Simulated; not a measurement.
# H2O on Al(100), hollow start, 2x2 cell: work function, bands and core levels, part 4 of 5

What would XPS and UPS show for H2O on Al(100), hollow start, 2x2 cell?

DFT, PBE, plane-wave PAW, default files, scalar-relativistic.

So far, work function, upper face (eV): step 2 (the clean face) 4.27; step 3 (relaxing the atoms) 3.33.

## Step 4: Bands by layer (continued)

Peaks of A(k,E) at the labelled points: for each region the eleven nearest the zero at most, each over 6 % of that point's highest, less those above the energy where the solved bands run out; weight and spread sum the levels within three half widths or 0.3 eV, so near peaks share levels. Peaks of the spectral function, the first 40 of 96 rows:

```csv
point,weight on,E (eV),A (1/eV),weight near the peak,rms spread of levels (eV)
M,total,-2.62,3.49,2.026,0.066
M,total,-1.74,4.026,4.026,0.239
M,total,-1.3,3.995,3.981,0.235
M,total,-0.4,4.988,4.002,0.166
M,total,1.4,4.866,4.03,0.229
M,total,2.74,1.853,1.806,0.307
M,total,3.36,2.523,3.026,0.199
M,top,-6.64,0.159,0.081,0.056
M,top,-5.96,0.216,0.134,0.169
M,top,-2.6,0.224,0.128,0.225
M,top,-1.74,0.672,0.496,0.209
M,top,-0.38,1.217,0.948,0.161
M,top,1,0.726,1.08,0.229
M,top,1.4,1.286,1.078,0.235
M,top,2.74,0.476,0.415,0.324
M,top,3.36,0.496,0.634,0.189
M,middle,-2.62,2.228,1.318,0.019
M,middle,-1.72,1.672,2.078,0.228
M,middle,-1.28,2.437,2.074,0.226
M,middle,-0.4,1.968,1.514,0.16
M,middle,1.4,1.774,1.461,0.224
M,middle,2.76,0.656,0.842,0.283
M,middle,3.34,1.18,1.541,0.366
M,bottom,-2.62,1.037,0.578,0.026
M,bottom,-1.74,1.683,1.449,0.225
M,bottom,-1.3,1.231,1.445,0.224
M,bottom,-0.4,1.807,1.538,0.173
M,bottom,1.4,1.803,1.49,0.229
M,bottom,2.74,0.722,0.622,0.293
Γ,total,-6.64,1.268,0.795,0.083
Γ,total,-5.96,0.813,0.514,0.19
Γ,total,-3.92,1.261,0.959,0.102
Γ,total,-2.06,1.252,0.979,0.115
Γ,total,0.74,1.469,0.966,0.153
Γ,total,2.28,1.48,1.029,0.158
Γ,total,3.34,1.556,1.004,0.154
Γ,top,-6.64,0.443,0.267,0.072
Γ,top,-5.96,0.329,0.206,0.188
Γ,top,-3.94,0.345,0.259,0.101
Γ,top,-2.06,0.367,0.287,0.121
```

The DOS has structure finer than the step of the table below, so its rows give means over 1 eV, whole bins alone (the curve runs from -25.2 to 3.12 eV). Peaks (eV: height): total -0.7: 10.3, 0.6: 10.5, 1.6: 14.5, 2.5: 13.5; Al 3p -0.7: 7.20, 0.7: 7.43, 1.6: 9.64, 2.5: 7.92; Al 3s -3.9: 2.97, -2.9: 3.24, 1.7: 3.52, 2.5: 2.99; O 2p -10.9: 4.71, -7.8: 3.27, -6.2: 1.63; H 1s -23.2: 1.55, -10.9: 1.87, -7.8: 0.270, 2.6: 0.513.

The DOS by E, zero at the Fermi level; means over each step; values in states/eV/cell:

| E (eV) | total | Al 3p | Al 3s | O 2p | H 1s | O 2s |
| --- | --- | --- | --- | --- | --- | --- |
| -24 | 0.0174 | 3.9e-4 | 8.8e-5 | 5.2e-4 | 0.00392 | 0.0123 |
| -23 | 1.98 | 0.0444 | 0.0100 | 0.0593 | 0.447 | 1.41 |
| -22 | 0 | 0 | 0 | 0 | 0 | 0 |
| -21 | 0 | 0 | 0 | 0 | 0 | 0 |
| -20 | 0 | 0 | 0 | 0 | 0 | 0 |
| -19 | 0 | 0 | 0 | 0 | 0 | 0 |
| -18 | 0 | 0 | 0 | 0 | 0 | 0 |
| -17 | 0 | 0 | 0 | 0 | 0 | 0 |
| -16 | 0 | 0 | 0 | 0 | 0 | 0 |
| -15 | 0 | 0 | 0 | 0 | 0 | 0 |
| -14 | 0 | 0 | 0 | 0 | 0 | 0 |
| -13 | 0 | 0 | 0 | 0 | 0 | 0 |
| -12 | 0 | 0 | 0 | 0 | 0 | 0 |
| -11 | 2.42 | 0.133 | 0.318 | 1.39 | 0.549 | 7.5e-6 |
| -10 | 1.96 | 0.948 | 1.00 | 0.00998 | 0.00250 | 8.0e-5 |
| -9 | 2.84 | 1.67 | 1.14 | 0.0227 | 8.0e-4 | 3.9e-4 |
| -8 | 5.72 | 2.56 | 1.53 | 1.38 | 0.109 | 0.112 |
| -7 | 4.98 | 2.89 | 1.54 | 0.464 | 0.0186 | 0.0474 |
| -6 | 6.74 | 3.61 | 1.90 | 1.14 | 0.00468 | 0.0377 |
| -5 | 6.21 | 3.92 | 1.99 | 0.239 | 0.00148 | 0.00159 |
| -4 | 6.59 | 4.22 | 2.21 | 0.0753 | 0.00232 | 0.00279 |
| -3 | 7.46 | 4.84 | 2.42 | 0.0629 | 0.00376 | 0.00528 |
| -2 | 8.17 | 5.73 | 2.22 | 0.0467 | 0.00982 | 0.00969 |
| -1 | 8.89 | 6.24 | 2.33 | 0.0440 | 0.0154 | 0.0128 |
| 0 | 8.50 | 5.79 | 2.27 | 0.0371 | 0.0201 | 0.0132 |
| 1 | 9.37 | 6.16 | 2.36 | 0.0424 | 0.107 | 0.0330 |
| 2 | 10.7 | 6.75 | 2.55 | 0.0524 | 0.200 | 0.0480 |

Sums over each group's atoms; a table of it gives point samples, which can step over narrow peaks. The DOS of the group by E, zero at the Fermi level; 7 of 11 lines; values in states/eV:

```
E (eV)  other layers: Al 3p  layer 3: Al 3p  layer 1: Al 3p  layer 2: Al 3p  other layers: Al 3s  adsorbate: O 2p  layer 1: Al 3s
   -24                    0               0               0               0                    0                0               0
   -23                    0          2.7e-5          0.0480          9.4e-4                    0           0.0655          0.0110
   -22                    0               0               0               0                    0                0               0
   -21                    0               0               0               0                    0                0               0
   -20                    0               0               0               0                    0                0               0
   -19                    0               0               0               0                    0                0               0
   -18                    0               0               0               0                    0                0               0
   -17                    0               0               0               0                    0                0               0
   -16                    0               0               0               0                    0                0               0
   -15                    0               0               0               0                    0                0               0
   -14                    0               0               0               0                    0                0               0
   -13                    0               0               0               0                    0                0               0
   -12                    0               0               0               0                    0                0               0
   -11               0.0122         0.00326          0.0363         0.00665               0.0408             2.26          0.0149
   -10                0.283           0.266          0.0873           0.176                0.313          0.00302          0.0872
    -9                0.644           0.539           0.222           0.401                0.480           0.0166           0.168
    -8                 1.12           0.563           0.463           0.786                0.643             1.75           0.508
    -7                 1.02           0.483           0.386           0.648                0.515            0.206           0.271
    -6                 1.22           0.753           0.476           0.724                0.705             1.20           0.401
    -5                 1.55            1.02           0.622           0.954                0.883            0.198           0.436
    -4                 1.97            1.10           0.901            1.10                 1.07           0.0662           0.577
    -3                 2.12            1.03            1.09            1.08                 1.23           0.0597           0.642
    -2                 2.24           0.939            1.27           0.992                0.984           0.0530           0.543
    -1                 2.38            1.00            1.43           0.936                0.858           0.0436           0.424
     0                 2.60           0.969            1.65           0.982                0.960           0.0371           0.589
     1                 2.38           0.983            1.47           0.891                0.920           0.0458           0.335
     2                 2.54            1.03            1.55           0.985                0.920           0.0450           0.435
     3                 2.74            1.10            1.49            1.15                0.993           0.0680           0.447
```

This run's widths, added to any smearing of the DOS itself: Gaussian 0.35 eV, Lorentzian 0.2 eV plus 0.08 an eV of depth. Intensity against binding energy, zero at the Fermi level; values in % of the maximum within 13 eV:

| binding energy (eV) | 21.2 eV | 100 eV | 1486.7 eV | 2150 eV | 8047.8 eV |
| --- | --- | --- | --- | --- | --- |
| -1 | 1.50 | 2.33 | 4.59 | 4.52 | 4.40 |
| 0 | 9.92 | 20.3 | 49.7 | 49.0 | 47.7 |
| 1 | 18.5 | 38.4 | 95.8 | 94.6 | 92.3 |
| 2 | 18.7 | 37.4 | 93.8 | 92.9 | 91.2 |
| 3 | 20.4 | 37.5 | 98.3 | 98.3 | 98.5 |
| 4 | 22.6 | 37.0 | 89.2 | 89.3 | 89.5 |
| 5 | 37.3 | 47.8 | 79.7 | 79.2 | 78.7 |
| 6 | 83.8 | 88.9 | 79.7 | 77.6 | 74.4 |
| 7 | 65.3 | 70.6 | 70.1 | 68.3 | 65.1 |
| 8 | 90.2 | 90.4 | 70.0 | 67.4 | 63.0 |
| 9 | 28.2 | 30.6 | 45.8 | 45.7 | 45.8 |
| 10 | 37.8 | 32.0 | 34.0 | 34.0 | 34.3 |
| 11 | 83.6 | 59.6 | 19.3 | 17.9 | 16.2 |
| 12 | - | 14.4 | 6.31 | 5.95 | 5.45 |
| 13 | - | 5.63 | 3.49 | 3.33 | 3.05 |
| 14 | - | 3.30 | 2.55 | 2.42 | 2.17 |
| 15 | - | 2.39 | 2.18 | 2.06 | 1.78 |
| 16 | - | 2.01 | 2.10 | 1.96 | 1.63 |
| 17 | - | 1.92 | 2.26 | 2.09 | 1.67 |
| 18 | - | 2.09 | 2.71 | 2.49 | 1.90 |
| 19 | - | 2.61 | 3.65 | 3.32 | 2.45 |
| 20 | - | 3.80 | 5.62 | 5.08 | 3.65 |
| 21 | - | 6.76 | 10.3 | 9.29 | 6.56 |
| 22 | - | 15.3 | 23.9 | 21.4 | 15.0 |
| 23 | - | 33.1 | 51.8 | 46.5 | 32.4 |
| 24 | - | 22.5 | 35.1 | 31.6 | 22.0 |
| 25 | - | 9.08 | 14.1 | 12.7 | 8.88 |

Maxima picked by a test of local sharpness, so broad peaks and shoulders can be missing; peaks within 0.45 eV of a curve's cut are left out. Valence peaks, by row:

```
photon energy (eV)  binding energy (eV)  height (% of the maximum within 13 eV)  main shell  its share (%)
              21.2                 7.75                                     100        O 2p          86.94
              21.2                 6.25                                   88.75        O 2p          88.94
              21.2                  1.5                                   19.58       Al 3s           38.8
               100                 23.2                                    34.3        O 2s           92.7
               100                 10.8                                   64.33        O 2p          90.73
               100                 7.75                                     100        O 2p          76.78
               100                 6.25                                   93.68        O 2p          74.41
               100                  3.8                                   37.49       Al 3p          42.12
               100                 2.85                                   37.81       Al 3p          47.58
               100                  1.5                                   40.04       Al 3p          54.65
               100                 0.75                                   39.41       Al 3p          58.12
              1487                 23.2                                   53.72        O 2s          98.85
              1487                  7.7                                   73.44       Al 3s          65.71
              1487                  6.2                                    80.6       Al 3s          73.14
              1487                    5                                   79.72       Al 3s          81.16
              1487                 3.75                                   93.08       Al 3s           83.2
              1487                 2.85                                     100       Al 3s          82.73
              1487                  1.5                                   99.84       Al 3s          78.96
              1487                 0.75                                   97.51       Al 3s          77.71
              2150                 23.2                                   48.22        O 2s          98.88
              2150                 7.65                                   70.38       Al 3s          72.53
              2150                  6.2                                   78.27       Al 3s          79.55
              2150                 4.95                                   79.28       Al 3s           86.4
              2150                 3.75                                   93.22       Al 3s          87.77
              2150                 2.85                                     100       Al 3s          87.39
              2150                  1.5                                   98.72       Al 3s          84.33
              2150                 0.75                                   96.09       Al 3s          83.36
              8048                 23.2                                   33.58        O 2s          98.72
              8048                 4.95                                   78.79       Al 3s          95.73
              8048                 3.75                                   93.54       Al 3s          96.21
              8048                 2.85                                     100       Al 3s          96.07
              8048                  1.5                                   96.53       Al 3s          94.78
              8048                  0.8                                   93.43       Al 3s          94.51
```

From the Fermi level. Table of planar mean, electrostatic potential by z:

z (Å), planar mean, electrostatic potential (eV) and a bar from the least value:
```
      0.0       3.66 ############################
      0.5       3.86 #############################
      1.0       4.06 #############################
      1.5       4.26 ##############################
      2.0       4.29 ##############################
      2.5       4.29 ##############################
      3.0       4.29 ##############################
      3.5       4.29 ##############################
      4.0       4.29 ##############################
      4.5       4.27 ##############################
      5.0       4.20 ##############################
      5.5       3.97 #############################
      6.0       3.15 ###########################
      6.5       0.52 ###################
      7.0      -4.72 ####
      7.5      -5.90 #
      8.0      -5.17 ###
      8.5      -2.19 ###########
      9.0      -5.11 ###
      9.5      -6.11 
     10.0      -5.35 ##
     10.5      -2.20 ###########
     11.0      -4.97 ###
     11.5      -6.04 
     12.0      -5.39 ##
     12.5      -2.21 ###########
     13.0      -4.88 ####
     13.5      -6.12 
     14.0      -5.47 ##
     14.5      -2.08 ############
     15.0      -4.23 #####
     15.5      -5.88 #
     16.0      -5.41 ##
     16.5      -0.98 ###############
     17.0       2.13 ########################
     17.5       1.28 #####################
     18.0      -0.53 ################
     18.5       2.26 ########################
     19.0       3.12 ###########################
     19.5       3.25 ###########################
     20.0       3.28 ###########################
     20.5       3.29 ###########################
     21.0       3.29 ###########################
     21.5       3.29 ###########################
     22.0       3.29 ###########################
     22.5       3.29 ###########################
     23.0       3.29 ###########################
     23.5       3.29 ###########################
     24.0       3.34 ###########################
     24.5       3.54 ############################
```

The intensity has structure finer than the step of the table below, so its rows give means over 1 eV, whole bins alone (the curve runs from -25.2 to 1.43 eV). Peaks (eV: height): O K -10.9: 76.0, -7.8: 100.0, -6.3: 89.3; O K, E along x -10.9: 114, -7.8: 115; O K, E along y -10.9: 111, -7.8: 119; O K, E along z -6.2: 198; Al K-beta -0.8: 99.9.

Shapes are the site's partial DOS without matrix elements, which overweights lines from ligand s bands. Table of intensity by emission energy less the core level's binding energy, zero at the Fermi level; means over each step; 7 of 9 lines; values in % of the unpolarised maximum:

| emission energy less the core level's binding energy (eV) | O K | O K, E along x | O K, E along y | O K, E along z | Al K-beta | Al K-beta, E along x | Al K-beta, E along y |
| --- | --- | --- | --- | --- | --- | --- | --- |
| -24 | 1.36 | 1.92 | 1.97 | 0.173 | 0.387 | 0.267 | 0.267 |
| -23 | 1.83 | 2.62 | 2.69 | 0.196 | 0.466 | 0.304 | 0.305 |
| -22 | 1.09 | 1.51 | 1.54 | 0.217 | 0.409 | 0.325 | 0.326 |
| -21 | 0.700 | 0.923 | 0.932 | 0.246 | 0.391 | 0.359 | 0.359 |
| -20 | 0.622 | 0.791 | 0.792 | 0.282 | 0.421 | 0.409 | 0.409 |
| -19 | 0.659 | 0.825 | 0.822 | 0.329 | 0.476 | 0.475 | 0.475 |
| -18 | 0.768 | 0.962 | 0.953 | 0.389 | 0.556 | 0.561 | 0.561 |
| -17 | 0.957 | 1.21 | 1.19 | 0.468 | 0.665 | 0.675 | 0.675 |
| -16 | 1.27 | 1.63 | 1.60 | 0.574 | 0.817 | 0.833 | 0.833 |
| -15 | 1.81 | 2.37 | 2.33 | 0.722 | 1.04 | 1.06 | 1.06 |
| -14 | 2.88 | 3.89 | 3.82 | 0.936 | 1.38 | 1.41 | 1.41 |
| -13 | 5.60 | 7.86 | 7.68 | 1.27 | 1.98 | 2.03 | 2.03 |
| -12 | 17.0 | 25.0 | 24.3 | 1.83 | 3.29 | 3.36 | 3.36 |
| -11 | 61.7 | 92.3 | 89.7 | 2.97 | 7.27 | 7.45 | 7.44 |
| -10 | 32.5 | 46.2 | 45.2 | 5.93 | 16.7 | 17.1 | 17.1 |
| -9 | 24.3 | 27.9 | 28.2 | 16.8 | 28.2 | 29.2 | 29.2 |
| -8 | 79.1 | 89.7 | 92.3 | 55.3 | 39.8 | 40.2 | 40.2 |
| -7 | 68.6 | 57.3 | 58.9 | 89.4 | 48.0 | 49.7 | 49.7 |
| -6 | 78.2 | 29.0 | 29.7 | 176 | 56.9 | 58.0 | 58.1 |
| -5 | 31.8 | 9.72 | 9.92 | 75.6 | 63.4 | 66.6 | 66.6 |
| -4 | 12.6 | 4.75 | 4.83 | 28.4 | 71.1 | 76.1 | 76.1 |
| -3 | 8.44 | 3.56 | 3.62 | 18.1 | 82.0 | 87.9 | 87.9 |
| -2 | 6.22 | 3.13 | 3.17 | 12.4 | 92.9 | 92.6 | 92.5 |
| -1 | 5.26 | 3.09 | 3.13 | 9.57 | 97.9 | 91.5 | 91.5 |
| 0 | 2.86 | 1.81 | 1.83 | 4.80 | 53.4 | 48.2 | 48.2 |

Sums over each group's atoms; left-over states aren't shared out by site. Site centres, by row:

| group | element | shell | occupied states | centre of occupied part (eV) | centre up to the window's top (eV) |
| --- | --- | --- | --- | --- | --- |
| adsorbate | H | 1s | 1.177 | -14.88 | -9.334 |
| adsorbate | O | 2s | 1.655 | -20.8 | -19.14 |
| adsorbate | O | 2p | 4.951 | -7.981 | -7.665 |
| layer 1 | Al | 3s | 4.242 | -4.466 | -3.014 |
| layer 1 | Al | 3p | 7.776 | -3.509 | -1.519 |
| layer 2 | Al | 3s | 3.669 | -4.906 | -2.737 |
| layer 2 | Al | 3p | 8.092 | -4.361 | -2.544 |
| layer 3 | Al | 3s | 3.749 | -4.726 | -2.877 |
| layer 3 | Al | 3p | 8.128 | -4.306 | -2.587 |
| other layers | Al | 3s | 7.966 | -4.59 | -2.849 |
| other layers | Al | 3p | 15.66 | -3.868 | -1.929 |

The spectra weight each projected shell by its atomic cross section (Dirac–Hartree–Slater) and angular factor, for unpolarised light with the analyser at 90° from the beam. Broadening, on top of any smearing of the DOS itself: a Gaussian of 0.35 eV and a Lorentzian of 0.2 eV plus 0.08 times the binding energy (full widths), Fermi edge at 20 K. Each atom is damped by exp[−depth/(λ cos θ)], θ = 0° from the normal, λ from the universal curve. Curves are cut 10 eV under the photon energy, above any shell that the free atom's threshold puts out of reach, or at the lower edge of the window: 11.2 eV at 21.2 eV, 25.2 eV at 100 eV, 25.2 eV at 1486.7 eV, 25.2 eV at 2150 eV and 25.2 eV at 8047.8 eV. Dipole terms alone, which is rough above 3 keV; no background, satellites or final-state effects.

How the area divides among the shells (%):

```csv
shell,21.2 eV,100 eV,1486.7 eV,2150 eV,8047.8 eV
H 1s,9.3,0.9,0.0,0.0,0.0
O 2s,0.0,16.0,19.2,17.8,13.2
O 2p,72.8,49.6,3.0,1.9,0.4
Al 3s,11.4,14.0,65.3,71.0,83.6
Al 3p,6.5,19.6,12.4,9.3,2.8
```

Regions along c: top from 14.7 to 21.9 Å, middle from 10.2 to 14.7 Å, bottom from 3.5 to 10.2 Å.

States with weight above 0.08 nearest the zero at M of the zone, within the window kept, -8.0 to 3.4 eV (levels that the program groups as degenerate share a row):

```
E (eV)  weight, total  weight, top  weight, middle  weight, bottom
 -1.32           1.00         0.06            0.61            0.33
 -1.24           1.00         0.04            0.74            0.22
 -0.55           0.99         0.16            0.42            0.41
 -0.38           0.99         0.28            0.38            0.33
 -0.38           0.99         0.28            0.38            0.33
 -0.10           0.26         0.05            0.09            0.12
 -0.10           0.74         0.15            0.25            0.34
  0.95           1.00         0.26            0.37            0.37
  1.33           0.92         0.25            0.36            0.31
  1.43           0.99         0.26            0.35            0.38
```

States with weight above 0.08 nearest the zero at Γ of the zone, within the window kept, -8.0 to 3.4 eV (levels that the program groups as degenerate share a row):

| E (eV) | weight, total | weight, top | weight, middle | weight, bottom |
| --- | --- | --- | --- | --- |
| -3.99 | 0.51 | 0.14 | 0.15 | 0.22 |
| -3.79 | 0.44 | 0.12 | 0.13 | 0.20 |
| -2.24 | 0.40 | 0.11 | 0.12 | 0.16 |
| -2.02 | 0.51 | 0.15 | 0.17 | 0.20 |
| 0.70 | 0.27 | 0.13 | 0.06 | 0.08 |
| 0.74 | 0.62 | 0.24 | 0.16 | 0.21 |
| 2.27 | 0.83 | 0.43 | 0.12 | 0.25 |
| 2.56 | 0.09 | 0.06 | 0.01 | 0.02 |
| 3.33 | 0.10 | 0.04 | 0.01 | 0.02 |
| 3.35 | 0.83 | 0.26 | 0.05 | 0.18 |

States with weight above 0.08 nearest the zero at X of the zone, within the window kept, -8.0 to 3.4 eV (levels that the program groups as degenerate share a row):

| E (eV) | weight, total | weight, top | weight, middle | weight, bottom |
| --- | --- | --- | --- | --- |
| -1.94 | 0.52 | 0.12 | 0.21 | 0.18 |
| -1.91 | 0.45 | 0.11 | 0.18 | 0.16 |
| -0.10 | 0.12 | 0.04 | 0.04 | 0.05 |
| -0.10 | 0.37 | 0.12 | 0.11 | 0.15 |
| 0.19 | 0.46 | 0.10 | 0.14 | 0.22 |
| 0.68 | 0.50 | 0.14 | 0.16 | 0.21 |
| 0.70 | 0.35 | 0.10 | 0.11 | 0.14 |
| 0.74 | 0.17 | 0.05 | 0.05 | 0.07 |
| 1.58 | 0.50 | 0.13 | 0.16 | 0.21 |
| 1.93 | 0.41 | 0.12 | 0.14 | 0.15 |

The largest force component on a free atom is 0.104 eV/Å, so the geometry isn't quite at rest for these settings. The work function differs by 0.04 eV from that of the relaxation's coarser mesh, a measure of the mesh error. At the Fermi level the DOS is 9.61 states/eV a cell, and on the broadened curves Al 3p holds 68 % of the total there.

Measured cost: 1.8 min on 4 threads of AMD EPYC 7R32 (Zen 2), shared host (SCF, states at listed k-points, fields at the nuclei and DOS, PBE, Al20H2O, 23 atoms, k-mesh 8×8×1, cutoff 420 eV).

(Continued in part 5 of 5.)

[Logs are printed without paths, hosts, clocks, repeated set-up lines and the standing remarks that a program may print on its own settings, such as how far it seeks lower states.]

[Hosts, paths, dates, database ids (printed as entryN), source tags and the programs' standing remarks are cut or masked in the printed files.]

[Maps of the electrostatic potential energy from the program leave out the sawtooth potential of an applied field or a dipole correction, so their vacuum need not be flat; work functions include it.]
